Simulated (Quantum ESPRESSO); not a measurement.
Entries from a set of simulations; values are calculated unless marked as measured.

**Ru(0001): thickness series by an ASE script**

The cell holds 8 atoms: 8 Ru. Cell: a = 2.700 Å, b = 2.700 Å, c = 29.969 Å, α = 90.0°, β = 90.0°, γ = 60.0°. It derives from Ru. Vacuum lies along c.

```
Ru
1.0
     2.70000    0.00000    0.00000
     1.35000    2.33827    0.00000
     0.00000    0.00000   29.96880
Ru
8
Direct
  0.66667 0.66667 0.25026
  0.00000 0.00000 0.32161
  0.66667 0.66667 0.39297
  0.00000 0.00000 0.46432
  0.66667 0.66667 0.53568
  0.00000 0.00000 0.60703
  0.66667 0.66667 0.67839
  0.00000 0.00000 0.74974
```

| Quantity | Value |
| --- | --- |
| method | plane-wave DFT, PBE, GBRV ultrasoft pseudopotentials (and 1 further level or step) |
| program | Quantum ESPRESSO 7.5 |
| settings of one run | cutoff 40 Ry, smearing, Marzari-Vanderbilt smearing, smearing width 0.02 Ry, SCF threshold 1.00e-7, metal on, maxstep 100, builder hcp0001, a 2.7, (2, 4, 6, 8) layers, vacuum 7.5, k 12, k2 12, c 4.2768, gbrv-pbe-1.5 potentials, 12×12×1 k-mesh, assume isolated esm, esm bc bc1 |
| cost | 3 runs, 37 min in all on 4 MPI ranks of Arm Neoverse N1, shared host (the runs of this entry) |
| notes | The slabs are cut from the bulk at the tabulated lattice constant and not relaxed; the surface energy comes from a straight line through the energies of all but the thinnest slab. |
| work function of the thickest slab, PBE, GBRV ultrasoft | 5.09 eV |
| unrelaxed surface energy, PBE, GBRV ultrasoft | 2.68 J/m² |
| work function of the thickest slab, PBE, SG15 norm-conserving | 5.09 eV |
| unrelaxed surface energy, PBE, SG15 norm-conserving | 2.67 J/m² |

The thickest slab gives a work function of 5.09 eV and the series an unrelaxed surface energy of 2.68 J/m² (PBE, GBRV ultrasoft). The work function swings by 0.04 eV over 2 to 8 layers and by 0.01 eV over the last step; confined states crossing the Fermi level and the finite mesh both contribute.

[Logs are printed without paths, hosts, clocks, repeated set-up lines and the standing remarks that a program may print on its own settings, such as how far it seeks lower states.]

[Hosts, paths, dates, database ids (printed as entryN), source tags and the programs' standing remarks are cut or masked in the printed files.]

[Maps of the electrostatic potential energy from the unnamed code leave out the sawtooth potential of an applied field or a dipole correction, so their vacuum need not be flat; planar profiles and work functions include it.]
